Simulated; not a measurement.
Records of electronic-structure calculations.

### SiC(111) slab, H on both faces (200 atoms): a short ab initio trajectory

The cell holds 200 atoms: 75 Si, 75 C and 50 H. Cell: a = 15.415 Å, b = 15.415 Å, c = 18.234 Å, α = 90.0°, β = 90.0°, γ = 60.0°. It derives from SiC (zinc-blende). zinc-blende SiC (a = 4.36 A), (111) slab of 6 atomic planes, 5 x 5 surface cells, H on the broken bonds of both faces, 10 A of vacuum; displaced by a Gaussian of 0.02 A. Regions: slab, 150 atoms (75 Si and 75 C); hydrogen, 50 atoms (50 H). Vacuum lies along c.

* method: Kohn-Sham DFT, r2SCAN+D3(BJ), PAW (set soft_2), plane waves
* program: unnamed code
* settings of one run: cutoff 500 eV, 1×1×1 k-mesh, fixed occupations, threads 8, repeats 1×1×1
* cost: 3 runs, 50 min in all on 8 threads of Arm Neoverse V1, shared host (the runs of this entry)
* notes: One k-point samples the zone, so gaps and level spacings can miss the band edges. The program’s warnings: dispersion damping borrowed and xc potential rough in thin density. The run spans 0.03 ps, too short for its means to be equilibrium values.
* mean temperature, second half: 323.7 K
* temperature swing, second half: 24.63 K
* slope of the conserved energy against time, by least squares: 0.4207 meV/atom/ps
* free energy per atom: -338.2579 eV/atom
* r.m.s. force component: 0.9391 eV/Å
* spacing of highest filled and lowest empty level: 2.643 eV
* wall time of the 3 DFT runs: 50 min

Over the second half of 30 fs the temperature averages 324 K, falling from about 350 to 290 K (means over the first and last quarter of that half). The conserved energy stays within 0.089 meV/atom, peak to peak. The mean temperature of 324 K lies well off the 600 K of the input, so the thermostat hasn't yet brought the run to equilibrium.

[Hosts, paths, dates, database ids (printed as entryN), source tags and the programs' standing remarks are cut or masked in the printed files.]
